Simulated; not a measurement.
```xyz
3
Lattice="3.959 0.000 0.000 -1.979 3.428 0.000 0.000 0.000 21.181" Properties=species:S:1:pos:R:3 subject="1T-MnBrI monolayer in a perpendicular field" method="plane-wave DFT, PBE-D3(BJ), built-in PAW (and 1 further level or step)" program="unnamed code" settings_of_one_run="cutoff 420 eV, 18×18×1 k-mesh, smearing width 0.02585 eV, collinear spin, 1 layers, stack 1T-MnBrI monolayer, starting moments 0.12 4.39 0.1 μB" cost="4 runs, 3.1 min in all on 4 threads of Intel Xeon Platinum 8175M at 2.50GHz (Skylake/Cascade Lake), shared host (the runs of this entry)" notes="The run is spin-polarised, with a total moment of 5.00 μB a cell (absolute 5.00). The program’s warnings: xc potential rough in thin density. Semilocal functionals give gaps that are too small, and excitons are not included. Spin-orbit coupling is left out, which matters for the bands of elements this heavy." gap_without_field="1.08 eV" ionisation_energy_upper_face="5.51 eV" electron_affinity_upper_face="4.43 eV" step_between_the_vacuum_levels="0.204 eV" equivalent_conductor_thickness_atoms_held="5.00 Å"
I     1.979    1.143    9.000
Mn    0.000    0.000   10.730
Br    0.000    2.285   12.181
```

[Logs are printed without paths, hosts, clocks, repeated set-up lines and the standing remarks that a program may print on its own settings, such as how far it seeks lower states.]

[Hosts, paths, dates, database ids (printed as entryN), source tags and the programs' standing remarks are cut or masked in the printed files.]

[Maps of the electrostatic potential energy from the program leave out the sawtooth potential of an applied field or a dipole correction, so their vacuum need not be flat; planar profiles and work functions include it.]
